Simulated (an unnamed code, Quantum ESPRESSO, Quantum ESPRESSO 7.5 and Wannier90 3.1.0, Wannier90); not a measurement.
# Ballistic channels from Wannier functions: zigzag Ca chain, bond 3.90 Å, width 1.6 Å

Aim: a Wannier model and the conductance steps that follow from it, for this wire: zigzag Ca chain, bond 3.90 Å, width 1.6 Å.

Method: plane-wave DFT, PBE, GBRV ultrasoft pseudopotentials (cross-check by the unnamed code with PAW datasets), in Quantum ESPRESSO 7.5 and Wannier90 3.1.0.

## (1) Starting point

The cell holds 2 atoms: 2 Ca. Cell: a = 9.000 Å, b = 8.000 Å, c = 7.113 Å, α = 90.0°, β = 90.0°, γ = 90.0°. Vacuum lies along a and b. The structure's axis is c.

As a file:

```cif
data_structure
_symmetry_space_group_name_H-M 'P 1'
_symmetry_Int_Tables_number 1
_cell_length_a 9.0000
_cell_length_b 8.0000
_cell_length_c 7.1134
_cell_angle_alpha 90.000
_cell_angle_beta 90.000
_cell_angle_gamma 90.000
_cell_volume 512.16
loop_
_atom_site_label
_atom_site_type_symbol
_atom_site_fract_x
_atom_site_fract_y
_atom_site_fract_z
_atom_site_occupancy
Ca1 Ca 0.91111 0.00000 0.00000 1
Ca2 Ca 0.08889 0.00000 0.50000 1
```

## (2) Self-consistent run

Input file scf.in:

```
&control
  prefix = 'scf'
  outdir = './out'
  pseudo_dir = './pseudo'
  calculation = 'scf'
  tprnfor = .true.
/
&system
  ibrav = 0
  nat = 2
  ntyp = 1
  ecutwfc = 34
  ecutrho = 170
  occupations = 'smearing'
  smearing = 'mv'
  degauss = 0.005
/
&electrons
  conv_thr = 1e-07
  mixing_beta = 0.4
  electron_maxstep = 120
  mixing_mode = 'local-TF'
/
ATOMIC_SPECIES
  Ca  40.0780  ca_pbe_v1.uspp.F.UPF
CELL_PARAMETERS angstrom
  9.00000000000000 0.00000000000000 0.00000000000000
  0.00000000000000 8.00000000000000 0.00000000000000
  0.00000000000000 0.00000000000000 7.11336769751150
ATOMIC_POSITIONS crystal
  Ca  -0.088888888900 0.000000000000 0.000000000000
  Ca  0.088888888900 0.000000000000 0.500000000000
K_POINTS automatic
  1 1 12 0 0 0
```

The run is started by

```console
$ OMP_NUM_THREADS=1 mpirun -n 2 pw.x -nk 1 -in scf.in > scf.out
```

The program printed:

```text
Program PWSCF v.7.5 starts
[citation notice left out]

     Parallel version (MPI & OpenMP), running on       2 processor cores
     Number of MPI processes:                 2
     Threads/MPI process:                     1

     MPI processes distributed on     1 nodes
[...]
Current dimensions of program PWSCF are:
     Max number of different atomic species (ntypx) = 10
     Max number of k-points (npk) =  40000
     Max angular momentum in pseudopotentials (lmaxx) =  4
     Message from routine setup:
     using ibrav=0 with symmetry is DISCOURAGED, use correct ibrav instead

     R & G space division:  proc/nbgrp/npool/nimage =       2
     Subspace diagonalization in iterative solution of the eigenvalue problem:
     a serial algorithm will be used

     Parallelization info
     --------------------
     sticks:   dense  smooth     PW     G-vecs:    dense   smooth      PW
     Min        1744    1393    374                64583    46231    6496
     Max        1745    1394    375                64584    46232    6497
     Sum        3489    2787    749               129167    92463   12993

     Using Slab Decomposition

     bravais-lattice index     =            0
     lattice parameter (alat)  =      17.0075  a.u.
     unit-cell volume          =    3456.2437 (a.u.)^3
     number of atoms/cell      =            2
     number of atomic types    =            1
     number of electrons       =        20.00
     number of Kohn-Sham states=           14
     kinetic-energy cutoff     =      34.0000  Ry
     charge density cutoff     =     170.0000  Ry
     scf convergence threshold =      1.0E-07
     mixing beta               =       0.4000
     number of iterations used =            8  local-TF  mixing
     Exchange-correlation= SLA  PW   PBE  PBE
                           (   1   4   3   4   0   0   0)

     celldm(1)=  17.007535  celldm(2)=   0.000000  celldm(3)=   0.000000
     celldm(4)=   0.000000  celldm(5)=   0.000000  celldm(6)=   0.000000

     crystal axes: (cart. coord. in units of alat)
               a(1) = (   1.000000   0.000000   0.000000 )
               a(2) = (   0.000000   0.888889   0.000000 )
               a(3) = (   0.000000   0.000000   0.790374 )

     reciprocal axes: (cart. coord. in units 2 pi/alat)
               b(1) = (  1.000000  0.000000  0.000000 )
               b(2) = (  0.000000  1.125000  0.000000 )
               b(3) = (  0.000000  0.000000  1.265224 )

     PseudoPot. # 1 for Ca read from file:
     ./pseudo/ca_pbe_v1.uspp.F.UPF
     Pseudo is Ultrasoft + core correction, Zval = 10.0
     Generated by new atomic code, or converted to UPF format
     Using radial grid of  845 points,  6 beta functions with:
                l(1) =   0
                l(2) =   0
                l(3) =   1
                l(4) =   1
                l(5) =   2
                l(6) =   2
     Q(r) pseudized with  8 coefficients,  rinner =    1.500   1.500   1.500
                                                       1.500   1.500

     atomic species   valence    mass     pseudopotential
     Ca               10.00    40.07800     Ca( 1.00)

      8 Sym. Ops., with inversion, found ( 4 have fractional translation)

   Cartesian axes

     site n.     atom                  positions (alat units)
         1        Ca     tau(   1) = (  -0.0888889   0.0000000   0.0000000  )
         2        Ca     tau(   2) = (   0.0888889   0.0000000   0.3951871  )

     number of k points=     7  Marzari-Vanderbilt smearing, width (Ry)=  0.0050
                       cart. coord. in units 2pi/alat
        k(    1) = (   0.0000000   0.0000000   0.0000000), wk =   0.1666667
        k(    2) = (   0.0000000   0.0000000   0.1054353), wk =   0.3333333
        k(    3) = (   0.0000000   0.0000000   0.2108706), wk =   0.3333333
        k(    4) = (   0.0000000   0.0000000   0.3163059), wk =   0.3333333
        k(    5) = (   0.0000000   0.0000000   0.4217412), wk =   0.3333333
        k(    6) = (   0.0000000   0.0000000   0.5271765), wk =   0.3333333
        k(    7) = (   0.0000000   0.0000000  -0.6326118), wk =   0.1666667

     Dense  grid:   129167 G-vectors     FFT dimensions: (  72,  64,  60)

     Smooth grid:    92463 G-vectors     FFT dimensions: (  64,  60,  50)

     Estimated max dynamical RAM per process >     238.06 MB

     Estimated total dynamical RAM >     476.12 MB

     Initial potential from superposition of free atoms

     starting charge      19.9891, renormalised to      20.0000

     negative rho (up, down):  3.870E-05 0.000E+00
     Starting wfcs are   20 randomized atomic wfcs

     total cpu time spent up to now is        0.8 secs

     per-process dynamical memory:    47.8 Mb

     Self-consistent Calculation

     iteration #  1     ecut=    34.00 Ry     beta= 0.40
     Davidson diagonalization with overlap
     ethr =  1.00E-02,  avg # of iterations =  2.0

     Threshold (ethr) on eigenvalues was too large:
     Diagonalizing with lowered threshold

     Davidson diagonalization with overlap
     ethr =  1.45E-04,  avg # of iterations =  6.3

     total cpu time spent up to now is        3.4 secs

     total energy              =    -149.63133031 Ry
     estimated scf accuracy    <       0.07675263 Ry

     iteration #  2     ecut=    34.00 Ry     beta= 0.40
[...]
total energy              =    -149.61746016 Ry
     estimated scf accuracy    <       0.04265692 Ry

     iteration #  3     ecut=    34.00 Ry     beta= 0.40
[...]
total energy              =    -149.62693954 Ry
     estimated scf accuracy    <       0.00851924 Ry

     iteration #  4     ecut=    34.00 Ry     beta= 0.40
[...]
total energy              =    -149.62762131 Ry
     estimated scf accuracy    <       0.00042193 Ry

     iteration #  5     ecut=    34.00 Ry     beta= 0.40
[...]
total energy              =    -149.62772428 Ry
     estimated scf accuracy    <       0.00015164 Ry

     iteration #  6     ecut=    34.00 Ry     beta= 0.40
[...]
total energy              =    -149.62773438 Ry
     estimated scf accuracy    <       0.00015243 Ry

     iteration #  7     ecut=    34.00 Ry     beta= 0.40
[...]
total energy              =    -149.62774902 Ry
     estimated scf accuracy    <       0.00001628 Ry

     iteration #  8     ecut=    34.00 Ry     beta= 0.40
[...]
Minimization algorithm failed to find Fermi energy: reverting to bisection
     Possible cause: smearing is larger than the electronic band-gap.

[...]
total energy              =    -149.62774892 Ry
     estimated scf accuracy    <       0.00001131 Ry

     iteration #  9     ecut=    34.00 Ry     beta= 0.40
[...]
total energy              =    -149.62775039 Ry
     estimated scf accuracy    <       0.00000051 Ry

     iteration # 10     ecut=    34.00 Ry     beta= 0.40
[...]
total energy              =    -149.62775055 Ry
     estimated scf accuracy    <       0.00000023 Ry

     iteration # 11     ecut=    34.00 Ry     beta= 0.40
[...]
End of self-consistent calculation

          k = 0.0000 0.0000 0.0000 ( 11599 PWs)   bands (ev):

   -44.9752 -44.9710 -25.9696 -25.9634 -25.9333 -25.9274 -25.8596 -25.8054
    -3.2579  -0.9179  -0.7494  -0.5896  -0.5248  -0.5095

          k = 0.0000 0.0000 0.1054 ( 11575 PWs)   bands (ev):

   -44.9752 -44.9711 -25.9695 -25.9635 -25.9333 -25.9277 -25.8585 -25.8063
    -3.2351  -1.0703  -0.6705  -0.5726  -0.5237  -0.5125

          k = 0.0000 0.0000 0.2109 ( 11539 PWs)   bands (ev):

   -44.9750 -44.9713 -25.9692 -25.9638 -25.9333 -25.9284 -25.8553 -25.8087
    -3.1669  -1.3287  -0.6580  -0.5271  -0.5191  -0.4744

          k = 0.0000 0.0000 0.3163 ( 11543 PWs)   bands (ev):

   -44.9746 -44.9717 -25.9687 -25.9643 -25.9332 -25.9294 -25.8505 -25.8126
    -3.0544  -1.6205  -0.6737  -0.5472  -0.5241  -0.3642

          k = 0.0000 0.0000 0.4217 ( 11551 PWs)   bands (ev):

   -44.9742 -44.9721 -25.9680 -25.9650 -25.9330 -25.9305 -25.8445 -25.8178
    -2.8989  -1.9192  -0.6817  -0.5828  -0.5230  -0.4268

          k = 0.0000 0.0000 0.5272 ( 11539 PWs)   bands (ev):

   -44.9737 -44.9726 -25.9673 -25.9657 -25.9327 -25.9314 -25.8377 -25.8240
    -2.7031  -2.2066  -0.6755  -0.6218  -0.5128  -0.4638

[...]
the Fermi energy is    -0.8560 ev

!    total energy              =    -149.62775056 Ry
     estimated scf accuracy    <       0.00000002 Ry
     smearing contrib. (-TS)   =       0.00006431 Ry
     internal energy E=F+TS    =    -149.62781487 Ry

     The total energy is F=E-TS. E is the sum of the following terms:
     one-electron contribution =    -168.67498251 Ry
     hartree contribution      =      79.22843826 Ry
     xc contribution           =     -23.17354445 Ry
     ewald contribution        =     -37.00772617 Ry

     convergence has been achieved in  11 iterations

     Forces acting on atoms (cartesian axes, Ry/au):

     atom    1 type  1   force =    -0.00123403    0.00000000    0.00000000
     atom    2 type  1   force =     0.00123403    0.00000000    0.00000000

     Total force =     0.001745     Total SCF correction =     0.000164

[...]
=------------------------------------------------------------------------------=
   JOB DONE.
=------------------------------------------------------------------------------=
```

Run time: 18 s. Hardware: 2 MPI ranks of Arm Neoverse V1, shared host; peak memory 0.55 GiB; 35 s of CPU time.

Numbers from this step:

- free energy: -2035.7893 eV
- Fermi energy: -0.856 eV

The program's own clock; routines nest. Time by routine:

| routine | wall time (s) | calls |
| --- | --- | --- |
| PWSCF | 17.05 | 1 |
| electrons | 15.8 | 1 |
| c_bands | 7.3 | 12 |
| cegterg | 6.91 | 84 |
| h_psi | 5.76 | 425 |
| fftw | 5.54 | 7348 |
| vloc_psi | 5.1 | 425 |
| sum_band | 4.09 | 12 |
| newd | 2.7 | 12 |
| mix_rho | 1.4 | 12 |
| ffts | 0.8 | 680 |
| init_run | 0.78 | 1 |
| v_of_rho | 0.55 | 12 |
| calbec | 0.47 | 537 |

The run needed 11 iterations to bring the estimated error under 1e-07 Ry; the largest force on any atom, held or free, is 0.03 eV/Å.

## (3) Full uniform mesh without symmetry

Wannier90 needs the states on a whole uniform mesh, listed point by point, without symmetry.

nscf.in is the input of step 2 with these lines changed:

```diff
@@ -1,7 +1,6 @@
 &control
-  prefix = 'scf'
+  prefix = 'nscf'
   outdir = './out'
   pseudo_dir = './pseudo'
-  calculation = 'scf'
-  tprnfor = .true.
+  calculation = 'nscf'
 /
@@ -16,5 +15,8 @@
   degauss = 0.005
+  nosym = .true.
+  noinv = .true.
+  nbnd = 34
 /
 &electrons
-  conv_thr = 1e-07
+  conv_thr = 1e-09
   mixing_beta = 0.4
@@ -22,2 +24,3 @@
   mixing_mode = 'local-TF'
+  diago_full_acc = .true.
 /
@@ -32,3 +35,9 @@
   Ca  0.088888888900 0.000000000000 0.500000000000
-K_POINTS automatic
-  1 1 12 0 0 0
+K_POINTS crystal
+6
+  0.0000000000 0.0000000000 0.0000000000 0.1666666667
+  0.0000000000 0.0000000000 0.1666666667 0.1666666667
+  0.0000000000 0.0000000000 0.3333333333 0.1666666667
+  0.0000000000 0.0000000000 0.5000000000 0.1666666667
+  0.0000000000 0.0000000000 0.6666666667 0.1666666667
+  0.0000000000 0.0000000000 0.8333333333 0.1666666667
```

The run is started by

```console
$ cp -r out/scf.save out/nscf.save
$ cp out/scf.xml out/nscf.xml
$ OMP_NUM_THREADS=1 mpirun -n 2 pw.x -nk 1 -in nscf.in > nscf.out
```

The program printed:

```text
[banner, memory and clock lines left out]
Program PWSCF v.7.5 starts
[citation notice left out]

[...]
bravais-lattice index     =            0
     lattice parameter (alat)  =      17.0075  a.u.
     unit-cell volume          =    3456.2437 (a.u.)^3
     number of atoms/cell      =            2
     number of atomic types    =            1
     number of electrons       =        20.00
     number of Kohn-Sham states=           34
     kinetic-energy cutoff     =      34.0000  Ry
     charge density cutoff     =     170.0000  Ry
     Exchange-correlation= SLA  PW   PBE  PBE
                           (   1   4   3   4   0   0   0)

[...]
PseudoPot. # 1 for Ca read from file:
     ./pseudo/ca_pbe_v1.uspp.F.UPF
     Pseudo is Ultrasoft + core correction, Zval = 10.0
     Generated by new atomic code, or converted to UPF format
     Using radial grid of  845 points,  6 beta functions with:
                l(1) =   0
                l(2) =   0
                l(3) =   1
                l(4) =   1
                l(5) =   2
                l(6) =   2
     Q(r) pseudized with  8 coefficients,  rinner =    1.500   1.500   1.500
                                                       1.500   1.500

     atomic species   valence    mass     pseudopotential
     Ca               10.00    40.07800     Ca( 1.00)

     No symmetry found

[...]
number of k points=     6  Marzari-Vanderbilt smearing, width (Ry)=  0.0050
[...]
Dense  grid:   129167 G-vectors     FFT dimensions: (  72,  64,  60)

     Smooth grid:    92463 G-vectors     FFT dimensions: (  64,  60,  50)

     The potential is recalculated from file :
     ./out/nscf.save/charge-density

     Starting wfcs are   20 randomized atomic wfcs +   14 random wfcs

     Band Structure Calculation
     Davidson diagonalization with overlap

     ethr =  5.00E-12,  avg # of iterations = 56.8

     End of band structure calculation

          k = 0.0000 0.0000 0.0000 ( 11599 PWs)   bands (ev):

   -44.9755 -44.9713 -25.9698 -25.9637 -25.9336 -25.9276 -25.8598 -25.8056
    -3.2581  -0.9179  -0.7498  -0.5899  -0.5250  -0.5098  -0.3103  -0.2669
    -0.1606  -0.1099   0.1445   0.1885   0.4689   0.5884   1.1240   1.7872
     2.1433   2.1784   2.8786   3.1890   3.4167   3.7103   3.7172   3.7995
     3.8249   3.9136

          k = 0.0000 0.0000 0.2109 ( 11539 PWs)   bands (ev):

   -44.9752 -44.9716 -25.9694 -25.9641 -25.9335 -25.9286 -25.8555 -25.8089
    -3.1672  -1.3289  -0.6582  -0.5275  -0.5193  -0.4747  -0.3489  -0.3162
    -0.0796  -0.0692   0.1453   0.1572   0.5247   0.6776   1.1255   1.7793
     2.0213   2.5283   2.5627   2.9654   3.2237   3.4805   3.6558   3.7216
     3.7697   4.3069

[...]
the Fermi energy is    -0.8558 ev
     (compare with:    -0.8560 eV, computed in scf)

[...]
```

Wall time 19 s (2 MPI ranks); peak memory 0.23 GiB.

Read from the output:

- Fermi energy: -0.8558 eV

The program's own clock; routines nest. Time by routine:

| routine | wall time (s) | calls |
| --- | --- | --- |
| PWSCF | 18.85 | 1 |
| electrons | 18.33 | 1 |
| c_bands | 18.33 | 1 |
| cegterg | 17.82 | 20 |
| h_psi | 11.52 | 367 |
| vloc_psi | 10.36 | 367 |
| fftw | 9.52 | 12446 |
| h_psi:calbec | 0.57 | 367 |
| calbec | 0.57 | 367 |
| add_vuspsi | 0.55 | 367 |
| s_psi | 0.54 | 367 |
| cdiaghg | 0.43 | 347 |
| init_run | 0.42 | 1 |
| newd | 0.23 | 1 |

(Continued in part 2 of 5.)

[Logs are printed without paths, hosts, clocks, repeated set-up lines and the standing remarks that a program may print on its own settings, such as how far it seeks lower states.]

[Hosts, paths, dates, database ids (printed as entryN), source tags and the programs' standing remarks are cut or masked in the printed files.]

[Maps of the electrostatic potential energy from the unnamed code leave out the sawtooth potential of an applied field or a dipole correction, so their vacuum need not be flat; planar profiles and work functions include it.]
